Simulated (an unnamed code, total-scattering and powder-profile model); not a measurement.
## The PDF of CdH₂S₂

Space group P-3m1 (no. 164), a = 4.1243 Å, c = 5.6571 Å.

```csv
site,atom,x,y,z
1a,Cd,0,0,0
2d,S,1/3,2/3,0.2206
2d,H,1/3,2/3,0.4615
```

The structure is made up (other elements in a known structure type) and was relaxed with DFT (PBEsol) in that symmetry; it need not be stable.

Simulated PDF in the usual small-box form: Gaussian pair peaks weighted by bi bj/⟨b⟩² (atomic numbers for X-rays), the baseline −4πρ₀r, resolution damping and a Fourier cut at Qmax. Settings: X-ray weights (bi = Z) (H as D), Uiso Cd 0.0056, S 0.0076, H 0.0121 Å², Qmax 24 Å⁻¹, Qdamp 0.03 Å⁻¹, Qbroad 0.017 Å⁻¹, δ₂ 2.5 Å², r up to 20.0 Å.

Q: Where are the maxima of G(r), and which pairs make the first ones?

| maximum (Å) | G (Å⁻²) | heaviest pairs near it |
| --- | --- | --- |
| 2.69 | 8.6 | Cd–S 2.688 Å, 6 per Cd on average |
| 3.49 | -1.0 | S–S 3.449 Å, 3 per S on average; Cd–H 3.534 Å, 6 per Cd on average |
| 4.12 | 9.2 | Cd–Cd 4.124 Å, 6 per Cd on average; S–S 4.124 Å, 6 per S on average |

Weights bi bj/⟨b⟩² an atom pair: Cd–Cd 8.57, Cd–S 2.86, Cd–H 0.18, S–S 0.95, S–H 0.06, H–H 0.00.

Further pairs under 3.3 Å, not among the heaviest above: S–H 1.363 Å, 1 per S; H–H 2.421 Å, 3 per H; S–H 2.984 Å, 3 per S.

Maxima of clear prominence from the shortest distance on, r in Å (G in Å⁻²): 2.69 (8.6), 3.49 (-1.0), 4.12 (9.2), 4.97 (5.5), 5.65 (-0.5), 6.44 (6.0), 7.04 (13.0), 7.69 (0.4), 8.29 (1.4), 8.66 (-0.5), 9.12 (5.8), 9.63 (0.8), 10.00 (2.9), 10.44 (1.1), 10.94 (5.2), 12.31 (11.1), 13.36 (7.8), 13.99 (3.5), 14.42 (-0.6), 14.90 (-0.2), 15.28 (-1.1), 15.80 (9.8), 16.75 (1.8), 17.41 (1.6), 17.97 (-0.5), 18.82 (13.1).

Partial contributions at the maxima (each with its share of the baseline):

```
r (Å)  Cd-Cd  Cd-S  Cd-H   S-S   S-H  H-H
 2.70   -0.7   9.6  -0.1  -0.3   0.0  0.0
 3.50   -0.8  -1.2   0.3   0.7   0.0  0.0
 4.10    8.6  -1.3   0.0   1.9   0.0  0.0
 4.95   -1.2   7.3  -0.1  -0.6   0.0  0.0
 5.65    0.8  -1.9   0.2   0.4  -0.1  0.0
 6.45   -1.6   8.5  -0.1  -0.7   0.0  0.0
 7.05   11.7  -2.1   0.3   3.0   0.0  0.0
 7.70   -2.0   3.5  -0.2  -0.9  -0.1  0.0
 8.30    2.0  -0.6  -0.2   0.0   0.1  0.0
 8.65   -2.2   2.4   0.0  -0.7   0.0  0.0
 9.10    5.9  -2.6   0.4   2.0  -0.1  0.0
 9.65   -2.3   3.9  -0.1  -0.8   0.0  0.0
```

Cost of the run (unnamed code, cell relaxation, PBEsol, CdH2S2, 5 atoms, k-mesh 8×8×5, cutoff 420 eV): 6.7 s of wall time on 4 threads of Arm Neoverse V2, shared host.

[Logs are printed without paths, hosts, clocks, repeated set-up lines and the standing remarks that a program may print on its own settings, such as how far it seeks lower states.]

[A formula made up here can match a known compound.]
